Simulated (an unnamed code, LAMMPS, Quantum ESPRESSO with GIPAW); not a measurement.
# Si15H4O28: from melt to NMR spectrum, part 2 of 3

LAMMPS, the unnamed code and Quantum ESPRESSO with GIPAW; PBE.

So far: Melt and quench; Relaxing the model.

## 3. Electric field gradients

Quadrupolar couplings follow from the ground-state density, with its shape near the nuclei restored by PAW, so they come from a single point.

This step: DFT, PBE, plane waves, PAW, scalar-relativistic, field gradients; PAW set soft_1, on the relaxed atoms.

The input, input.yaml:

```yaml
crystal:
  lattice:
    - [9.15349716, 0.07737686, 0.47614748]
    - [0.07737686, 8.75219608, -0.09830798]
    - [0.47614748, -0.09830798, 8.58166309]
  atoms:
    - { symbol: Si, position: [0.51965741, 0.212602, 0.58843652] }
    - { symbol: Si, position: [0.04948008, 0.23080835, 0.40681744] }
[... 39 atom lines left out ...]
    - { symbol: O, position: [0.51261089, 0.79633919, 0.31826047] }
    - { symbol: O, position: [0.77971255, 0.56700107, 0.37884468] }
    - { symbol: O, position: [0.94801447, 0.68120675, 0.87773038] }
    - { symbol: O, position: [0.08134827, 0.94939225, 0.05671738] }
    - { symbol: O, position: [0.24801582, 0.85528321, 0.26215352] }
    - { symbol: O, position: [0.8819914, 0.29545677, 0.43780882] }
  symmetry: { detect: false }
kpoints:
  mp_grid: { grid: [2, 2, 2] }
scf:
  occupations: { method: fixed }
hamiltonian:
  xc: pbe
  pseudopotentials: { kind: paw, frozen_core: stored, paw: { folder: soft_1 } }
output:
  forces: true
  stress: true
  efg: { quadrupole_moments_barn: { H: 0.00285783, O: -0.02558 } }
  write_density: true
  write_potential: true
  elf: true
  volumetric_format: npy
```

Run with:

```bash
$ dft run input.yaml --threads 5 --pin off --max-ram 12800MiB --backend cpu --events-out ev --progress --plain --runs-dir out
```

Output:

```text
[... set-up, SCF cycles and energies left out ...]
--- PAW observables at the nuclei: V_zz in 10²¹ V/m², potentials from the cell's mean, atoms counted from 1 ---
  atom   1  Si V_zz =    +0.805763   η = 0.2547   by run symmetry: not_imposed
            electrostatic potential = -1352.681086 V   contact ρ = none
  atom   2  Si V_zz =    +0.623650   η = 0.4181   by run symmetry: not_imposed
            electrostatic potential = -1352.654020 V   contact ρ = none
  atom   3  Si V_zz =    +1.402834   η = 0.4857   by run symmetry: not_imposed
            electrostatic potential = -1352.625108 V   contact ρ = none
  atom   4  Si V_zz =    -0.652383   η = 0.9753   by run symmetry: not_imposed
            electrostatic potential = -1352.644311 V   contact ρ = none
  atom   5  Si V_zz =    +1.455571   η = 0.6689   by run symmetry: not_imposed
            electrostatic potential = -1352.609019 V   contact ρ = none
  atom   6  Si V_zz =    -3.116312   η = 0.2053   by run symmetry: not_imposed
            electrostatic potential = -1353.289444 V   contact ρ = none
  atom   7  Si V_zz =    -1.541343   η = 0.8939   by run symmetry: not_imposed
            electrostatic potential = -1352.691071 V   contact ρ = none
  atom   8  Si V_zz =    +0.843421   η = 0.4363   by run symmetry: not_imposed
            electrostatic potential = -1352.879860 V   contact ρ = none
  atom   9  Si V_zz =    -1.441010   η = 0.7298   by run symmetry: not_imposed
            electrostatic potential = -1352.732457 V   contact ρ = none
  atom  10  Si V_zz =    -3.823279   η = 0.2157   by run symmetry: not_imposed
            electrostatic potential = -1353.148707 V   contact ρ = none
  atom  11  Si V_zz =    +1.017802   η = 0.8859   by run symmetry: not_imposed
            electrostatic potential = -1352.741588 V   contact ρ = none
  atom  12  Si V_zz =    -3.844105   η = 0.5125   by run symmetry: not_imposed
            electrostatic potential = -1353.424003 V   contact ρ = none
  atom  13  Si V_zz =    +1.729572   η = 0.4583   by run symmetry: not_imposed
            electrostatic potential = -1352.511781 V   contact ρ = none
  atom  14  Si V_zz =    -4.000216   η = 0.3586   by run symmetry: not_imposed
            electrostatic potential = -1353.352587 V   contact ρ = none
  atom  15  Si V_zz =    -0.817053   η = 0.8826   by run symmetry: not_imposed
            electrostatic potential = -1352.550682 V   contact ρ = none
  atom  16  H  V_zz =    +1.414745   η = 0.0145   by run symmetry: not_imposed   C_q = +0.0978 MHz
            electrostatic potential = -39.149128 V   contact ρ = none
  atom  17  H  V_zz =    +1.374956   η = 0.0176   by run symmetry: not_imposed   C_q = +0.0950 MHz
            electrostatic potential = -39.119087 V   contact ρ = none
  atom  18  H  V_zz =    +1.379304   η = 0.0059   by run symmetry: not_imposed   C_q = +0.0953 MHz
            electrostatic potential = -39.148118 V   contact ρ = none
  atom  19  H  V_zz =    +1.449416   η = 0.0375   by run symmetry: not_imposed   C_q = +0.1002 MHz
            electrostatic potential = -39.286860 V   contact ρ = none
  atom  20  O  V_zz =    +9.984387   η = 0.0950   by run symmetry: not_imposed   C_q = -6.1756 MHz
            electrostatic potential = -617.191183 V   contact ρ = none
  atom  21  O  V_zz =    +9.479531   η = 0.2882   by run symmetry: not_imposed   C_q = -5.8633 MHz
            electrostatic potential = -617.402493 V   contact ρ = none
  atom  22  O  V_zz =    +9.715621   η = 0.3710   by run symmetry: not_imposed   C_q = -6.0093 MHz
            electrostatic potential = -617.179688 V   contact ρ = none
  atom  23  O  V_zz =    +8.875694   η = 0.4597   by run symmetry: not_imposed   C_q = -5.4898 MHz
            electrostatic potential = -617.349201 V   contact ρ = none
  atom  24  O  V_zz =   +10.320264   η = 0.1771   by run symmetry: not_imposed   C_q = -6.3833 MHz
            electrostatic potential = -617.191697 V   contact ρ = none
  atom  25  O  V_zz =   +10.359978   η = 0.1898   by run symmetry: not_imposed   C_q = -6.4079 MHz
[...]
atom  26  O  V_zz =    +8.891547   η = 0.3932   by run symmetry: not_imposed   C_q = -5.4996 MHz
[...]
atom  27  O  V_zz =    +9.227138   η = 0.3632   by run symmetry: not_imposed   C_q = -5.7072 MHz
[...]
atom  28  O  V_zz =   +10.515063   η = 0.0833   by run symmetry: not_imposed   C_q = -6.5038 MHz
[...]
atom  29  O  V_zz =    +8.590929   η = 0.5293   by run symmetry: not_imposed   C_q = -5.3137 MHz
[...]
atom  30  O  V_zz =   +10.630973   η = 0.0438   by run symmetry: not_imposed   C_q = -6.5755 MHz
[...]
atom  31  O  V_zz =    +9.148700   η = 0.4383   by run symmetry: not_imposed   C_q = -5.6587 MHz
[...]
atom  32  O  V_zz =    +9.871992   η = 0.1765   by run symmetry: not_imposed   C_q = -6.1060 MHz
[...]
atom  33  O  V_zz =    +9.257307   η = 0.3829   by run symmetry: not_imposed   C_q = -5.7258 MHz
[...]
atom  34  O  V_zz =   +10.684571   η = 0.0097   by run symmetry: not_imposed   C_q = -6.6086 MHz
[...]
atom  35  O  V_zz =    +9.123863   η = 0.4869   by run symmetry: not_imposed   C_q = -5.6433 MHz
[...]
atom  36  O  V_zz =    +9.961543   η = 0.1116   by run symmetry: not_imposed   C_q = -6.1614 MHz
[...]
atom  37  O  V_zz =    +8.228801   η = 0.4223   by run symmetry: not_imposed   C_q = -5.0897 MHz
[...]
atom  38  O  V_zz =    +9.415421   η = 0.1746   by run symmetry: not_imposed   C_q = -5.8236 MHz
[...]
atom  39  O  V_zz =    +9.580101   η = 0.3223   by run symmetry: not_imposed   C_q = -5.9255 MHz
[...]
atom  40  O  V_zz =    +9.918312   η = 0.1750   by run symmetry: not_imposed   C_q = -6.1347 MHz
            electrostatic potential = -617.158954 V   contact ρ = none
  atom  41  O  V_zz =    +9.477900   η = 0.2353   by run symmetry: not_imposed   C_q = -5.8623 MHz
            electrostatic potential = -617.314221 V   contact ρ = none
  atom  42  O  V_zz =   +10.158231   η = 0.1512   by run symmetry: not_imposed   C_q = -6.2831 MHz
            electrostatic potential = -617.250051 V   contact ρ = none
  atom  43  O  V_zz =    +9.254862   η = 0.2410   by run symmetry: not_imposed   C_q = -5.7243 MHz
            electrostatic potential = -617.277759 V   contact ρ = none
  atom  44  O  V_zz =   +10.178726   η = 0.3428   by run symmetry: not_imposed   C_q = -6.2958 MHz
            electrostatic potential = -617.140262 V   contact ρ = none
  atom  45  O  V_zz =    +9.933444   η = 0.0854   by run symmetry: not_imposed   C_q = -6.1441 MHz
            electrostatic potential = -617.298449 V   contact ρ = none
  atom  46  O  V_zz =    +9.610606   η = 0.1420   by run symmetry: not_imposed   C_q = -5.9444 MHz
            electrostatic potential = -617.391479 V   contact ρ = none
  atom  47  O  V_zz =   +10.003204   η = 0.1732   by run symmetry: not_imposed   C_q = -6.1872 MHz
            electrostatic potential = -617.309774 V   contact ρ = none
--- Band table (eV; the first three rows and the last of 8) ---
[...]
```

Run time: 22 s. Hardware: 5 threads of Intel Xeon at 2.30GHz, shared host; peak memory 2.9 GiB.

The largest coupling is 6.6 MHz, on O34 (bridging Si-O-Si).

Valence density in the bc plane at fractional x = 0.702, with atoms of Si and H and O within 0.2 Å of it. It is the smooth field of the valence electrons, not physical close to the nuclei.

Ten steps, logarithmic in the rise over the least value, from '0' (0.0 e/Å³) to '9' (7.5 e/Å³), each cell a mean:
```
2233321000000000000012322
2222210000000000000235653
3221100000000000001358875
3221100000000000001369985
3222210000000000001357875
2344421000000000000234543
2356531000000000000112221
1356531000000000000001111
1244421000000000000000000
1122211111100000000011111
1011111233211000000013432
1000011344321111100124543
1100012344433333110124543
2100012344334454210123443
3211011233234555310012333
5532112343333454210011234
8753123565422332100001247
9964235787521111000001258
9864347998521000000001257
6653346897420000000000135
4432235665310000000000013
2333233332100000000000001
1234332110000000000000000
1244321000000000000000111
```
Columns run along b (8.8 Å), rows up along c (8.6 Å). Atoms in or near the plane, at fractional coordinates: Si at (0.15, 0.12), H at (0.88, 0.51), O at (0.32, 0.21), O at (0.88, 0.85), O at (0.02, 0.25).

Electrostatic potential energy in the bc plane at fractional x = 0.702, with atoms of Si and H and O within 0.2 Å of it. With pseudopotentials it is smooth inside the atoms' cores, unlike the true potential.

Ten even steps from '0' (-34 eV) to '9' (9 eV), each cell a mean:
```
8888899999999999999999999
8888999999999999999996578
7788999999999999999961027
6678999999999999999950006
6778999999999999999971137
7888999999999999999998788
8875799999999999999999999
9986799999999999999999999
9998999999999999999999999
9999999999999999999999999
9999999999999999999998689
9999999887789999999995269
8999998863368999999997578
8899998620026889999998777
7899998501016768999998766
6899998620027889999998766
1279998643468999999998873
0048886102789999999999871
0034463000799999999999981
4420013002899999999999997
8512304558999999999999999
8611205899999999999999999
8741137899999999999999999
9876678999999999999999999
```
Columns run along b (8.8 Å; values clipped at the 3rd and 97th percentile), rows up along c (8.6 Å). Atoms in or near the plane, at fractional coordinates: Si at (0.15, 0.12), H at (0.88, 0.51), O at (0.32, 0.21), O at (0.88, 0.85), O at (0.02, 0.25).

## 4. The SCF step for GIPAW

gipaw.x reads the ground state of pw.x, so the SCF is repeated there with files that carry the core reconstruction and a tight threshold. One k-point at (¼, ¼, ¼) stands for the zone, which converges faster than Γ at the same cost.

A patched development version of Quantum ESPRESSO. The PAW files were made with ld1.x from the pslibrary 1.0.0 recipes, with GIPAW reconstruction switched on.

The input, scf.in:

```
&control
  calculation = 'scf'
  prefix = 'x'
  outdir = './tmp/'
  pseudo_dir = './'
/
&system
  ibrav = 0
  nat = 47
  ntyp = 3
  ecutwfc = 50
  ecutrho = 330
  nbnd = 116
  nosym = .true.
/
&electrons
  conv_thr = 1.0d-09
  mixing_beta = 0.7
  electron_maxstep = 100
/
ATOMIC_SPECIES
  Si 28.085 Si.pbe-n-kjpaw_psl.1.0.0-gipaw.UPF
  H 1.008 H.pbe-kjpaw_psl.1.0.0-gipaw.UPF
  O 15.999 O.pbe-n-kjpaw_psl.1.0.0-gipaw.UPF
CELL_PARAMETERS angstrom
  9.15349716 0.07737686 0.47614748
  0.07737686 8.75219608 -0.09830798
  0.47614748 -0.09830798 8.58166309
ATOMIC_POSITIONS crystal
  Si 0.51965741 0.21260200 0.58843652
  Si 0.04948008 0.23080835 0.40681744
  Si 0.59853068 0.01809040 0.84737012
  Si 0.19445292 0.28985258 0.72144626
  Si 0.72090997 0.15377612 0.12191590
  Si 0.92112289 0.66095763 0.43053482
  Si 0.74154711 0.38623388 0.38122761
  Si 0.08225460 0.90894910 0.23957233
  Si 0.38192113 0.73280016 0.22313454
  Si 0.24106968 0.44368419 0.16246303
  Si 0.02345402 0.06446774 0.93089239
  Si 0.40776241 0.75566060 0.85927067
  Si 0.88385169 0.81676880 0.77318465
  Si 0.59877613 0.94192695 0.38364405
  Si 0.11073496 0.60379777 0.88697802
  H 0.04585807 0.55868394 0.45231120
  H 0.35026015 0.35751130 0.05469924
  H 0.50212701 0.65658146 0.74793318
  H 0.68199263 0.88331018 0.50584823
  O 0.87796666 0.15472062 0.01425341
  O 0.96478698 0.77742311 0.28888368
  O 0.70151407 0.32102307 0.21082477
  O 0.32501090 0.56248751 0.27416381
  O 0.37185592 0.27883105 0.68907341
  O 0.72049982 0.87801720 0.84667912
  O 0.48601272 0.08187586 0.45714062
  O 0.60029911 0.35975934 0.50821840
  O 0.87756845 0.75460168 0.59577953
  O 0.98901291 0.96527102 0.77647989
  O 0.12329877 0.23082043 0.56848233
  O 0.63053081 0.13484320 0.70319191
  O 0.13626706 0.46393346 0.75901540
  O 0.23544409 0.72960190 0.83666585
  O 0.14555978 0.32579386 0.27331234
  O 0.59179160 0.12182671 1.00872682
  O 0.03858542 0.05547649 0.35114197
  O 0.44116639 0.93747226 0.83124277
  O 0.44032524 0.71692099 0.03749311
  O 0.14602099 0.18799262 0.87408589
  O 0.12828442 0.54198631 0.06248353
  O 0.71402093 0.01591592 0.24723796
  O 0.51261089 0.79633919 0.31826047
  O 0.77971255 0.56700107 0.37884468
  O 0.94801447 0.68120675 0.87773038
  O 0.08134827 0.94939225 0.05671738
  O 0.24801582 0.85528321 0.26215352
  O 0.88199140 0.29545677 0.43780882
K_POINTS crystal
  1
  0.25 0.25 0.25 1
```

Run with:

```bash
$ mpirun -np 5 pw.x -in scf.in > scf.out
```

Output:

```text
bravais-lattice index     =            0
     lattice parameter (alat)  =      17.3216  a.u.
     unit-cell volume          =    4625.1273 (a.u.)^3
     number of atoms/cell      =           47
     number of atomic types    =            3
     number of electrons       =       232.00
     number of Kohn-Sham states=          116
     kinetic-energy cutoff     =      50.0000  Ry
     charge density cutoff     =     330.0000  Ry
     scf convergence threshold =      1.0E-09
     mixing beta               =       0.7000
     number of iterations used =            8  plain     mixing
     Exchange-correlation= SLA-PW-PBX-PBC
                           (   1   4   3   4   0   0   0)
[...]
Si                4.00    28.08500     Si( 1.00)
     H                 1.00     1.00800     H ( 1.00)
     O                 6.00    15.99900     O ( 1.00)

     No symmetry found
[...]
number of k points=     1
[...]
Dense  grid:   468191 G-vectors     FFT dimensions: ( 108,  96,  96)

     Smooth grid:   221009 G-vectors     FFT dimensions: (  80,  75,  75)

     Check: negative core charge=   -0.000003

     Initial potential from superposition of free atoms

     starting charge     231.9915, renormalised to     232.0000
     Starting wfcs are  176 randomized atomic wfcs

     Self-consistent Calculation

     iteration #  1     ecut=    50.00 Ry     beta= 0.70
     Davidson diagonalization with overlap
     ethr =  1.00E-02,  avg # of iterations =  2.0

     total energy              =   -1866.72510833 Ry
     estimated scf accuracy    <      14.14890251 Ry

     iteration #  2     ecut=    50.00 Ry     beta= 0.70
     Davidson diagonalization with overlap
     ethr =  6.10E-03,  avg # of iterations =  7.0

     total energy              =   -1875.45180249 Ry
     estimated scf accuracy    <       5.60498484 Ry

     iteration #  3     ecut=    50.00 Ry     beta= 0.70
     Davidson diagonalization with overlap
     ethr =  2.42E-03,  avg # of iterations =  2.0

     total energy              =   -1875.10392458 Ry
     estimated scf accuracy    <       1.69533768 Ry

     iteration #  4     ecut=    50.00 Ry     beta= 0.70
     Davidson diagonalization with overlap
     ethr =  7.31E-04,  avg # of iterations =  7.0

     total energy              =   -1876.37006127 Ry
     estimated scf accuracy    <       0.65452697 Ry

     iteration #  5     ecut=    50.00 Ry     beta= 0.70
     Davidson diagonalization with overlap
     ethr =  2.82E-04,  avg # of iterations =  4.0

     total energy              =   -1876.46767043 Ry
     estimated scf accuracy    <       0.03901945 Ry

     iteration #  6     ecut=    50.00 Ry     beta= 0.70
     Davidson diagonalization with overlap
     ethr =  1.68E-05,  avg # of iterations = 13.0

     total energy              =   -1876.63744693 Ry
     estimated scf accuracy    <       0.42686412 Ry

[...]
total energy              =   -1876.59562766 Ry
[...]
iteration # 24     ecut=    50.00 Ry     beta= 0.70
     Davidson diagonalization with overlap
     ethr =  3.99E-12,  avg # of iterations =  9.0

     total energy              =   -1876.59562767 Ry
     estimated scf accuracy    <       0.00000002 Ry

     iteration # 25     ecut=    50.00 Ry     beta= 0.70
     Davidson diagonalization with overlap
     ethr =  3.99E-12,  avg # of iterations =  1.0

     total energy              =   -1876.59562767 Ry
     estimated scf accuracy    <          8.1E-09 Ry

     iteration # 26     ecut=    50.00 Ry     beta= 0.70
     Davidson diagonalization with overlap
     ethr =  3.48E-12,  avg # of iterations =  4.0

     End of self-consistent calculation
     [one-electron energies left out]

!    total energy              =   -1876.59562767 Ry
     total all-electron energy =    -12924.496422 Ry
     estimated scf accuracy    <          1.3E-10 Ry

     The total energy is the sum of the following terms:
     one-electron contribution =    -782.42817742 Ry
     hartree contribution      =     506.60945951 Ry
     xc contribution           =    -309.62277614 Ry
     ewald contribution        =    -489.59016622 Ry
     one-center paw contrib.   =    -801.56396740 Ry

     convergence has been achieved in  26 iterations
[...]
JOB DONE.
```

(Continued in part 3 of 3.)

[Banner, clock, file and message-heading lines were taken out of the pw.x and gipaw.x logs.]

[Logs are printed without paths, hosts, clocks, repeated set-up lines and the standing remarks that a program may print on its own settings, such as how far it seeks lower states.]

[Hosts, paths, dates, database ids (printed as entryN), source tags and the programs' standing remarks are cut or masked in the printed files.]

[Where a shifted k mesh is named, it is that of the shielding runs; field gradients and relaxations by the unnamed code can have run on the unshifted mesh.]

[This study's Quantum ESPRESSO runs used a patched development version (8.0dev).]
